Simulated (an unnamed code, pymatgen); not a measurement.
# Powder indexing, worked

The list is the powder pattern of one crystalline phase, taken with neutrons of λ = 1.1545 Å (absorption by B left out). It contains La and B.

Calculated pattern (pymatgen): kinematic powder neutron diffraction, constant wavelength, bound coherent scattering lengths of natural elements, Lorentz factor 1/(sin² θ cos θ), nuclear scattering alone, isotropic B of 1.14 Å² (La) and 1.85 Å² (B). Listed are lines of intensity 0.1 or more between 2° and 80°.

```csv
2θ (°),I
17.069,3.8
24.231,3.9
29.790,100.0
34.533,54.0
38.762,3.2
42.634,2.7
49.639,46.0
52.875,2.3
55.979,1.7
58.972,59.6
61.875,17.5
64.700,1.3
67.462,2.5
72.830,8.5
75.454,2.1
78.048,1.5
```

Q: What are the crystal system, the lattice parameters and the possible space groups?

Take 1/d² = (2 sin θ/λ)² for each line. The values are whole multiples N of one number, 0.066098 Å⁻², so the metric is cubic with N = h² + k² + l².

| 2θ (°) | 1/d² (Å⁻²) | N | hkl | a = d√N (Å) |
| --- | --- | --- | --- | --- |
| 17.069 | 0.06610 | 1 | 100 | 3.8897 |
| 24.231 | 0.13220 | 2 | 110 | 3.8896 |
| 29.790 | 0.19829 | 3 | 111 | 3.8896 |
| 34.533 | 0.26439 | 4 | 200 | 3.8896 |
| 38.762 | 0.33048 | 5 | 210 | 3.8896 |
| 42.634 | 0.39659 | 6 | 211 | 3.8896 |
| 49.639 | 0.52878 | 8 | 220 | 3.8896 |
| 52.875 | 0.59487 | 9 | 221, 300 | 3.8896 |
| 55.979 | 0.66098 | 10 | 310 | 3.8896 |
| 58.972 | 0.72707 | 11 | 311 | 3.8896 |
| 61.875 | 0.79318 | 12 | 222 | 3.8896 |
| 64.700 | 0.85926 | 13 | 320 | 3.8896 |
| 67.462 | 0.92538 | 14 | 321 | 3.8896 |
| 72.830 | 1.05756 | 16 | 400 | 3.8896 |
| 75.454 | 1.12365 | 17 | 322, 410 | 3.8896 |
| 78.048 | 1.18977 | 18 | 411, 330 | 3.8896 |

Cell: a = 3.8896 Å; volume 58.8 Å³.

In the true structure no condition holds for general hkl: the lattice is primitive. The space group sets no further condition on zones or rows. Absences alone leave P23, Pm-3, P432, P-43m and Pm-3m; intensities must choose among them.

The lines alone don't give the cell's content. In the model, 1 formula unit of LaB3 fills the cell, 14.7 Å³ a site, density 4.83 g/cm³.

The structure behind the pattern is LaB3 in Pm-3m (no. 221):

```
site  atom    x  y    z
  1a    La    0  0    0
  3c     B  1/2  0  1/2
```

The structure is made up (other elements in a known structure type) and was relaxed with DFT (PBE) in that symmetry; it need not be stable.

What the underlying runs cost (LaB3), all on 4 threads of Arm Neoverse N1, shared host:

| program | run | level | atoms | k-mesh | cutoff | wall time |
| --- | --- | --- | --- | --- | --- | --- |
| pymatgen | neutron powder pattern | – | – | – | – | 2.2 s |
| unnamed code | cell relaxation | PBE | 4 | 7×7×7 | 420 eV | 5.2 s |

[Logs are printed without paths, hosts, clocks, repeated set-up lines and the standing remarks that a program may print on its own settings, such as how far it seeks lower states.]

[A formula made up here can match a known compound.]
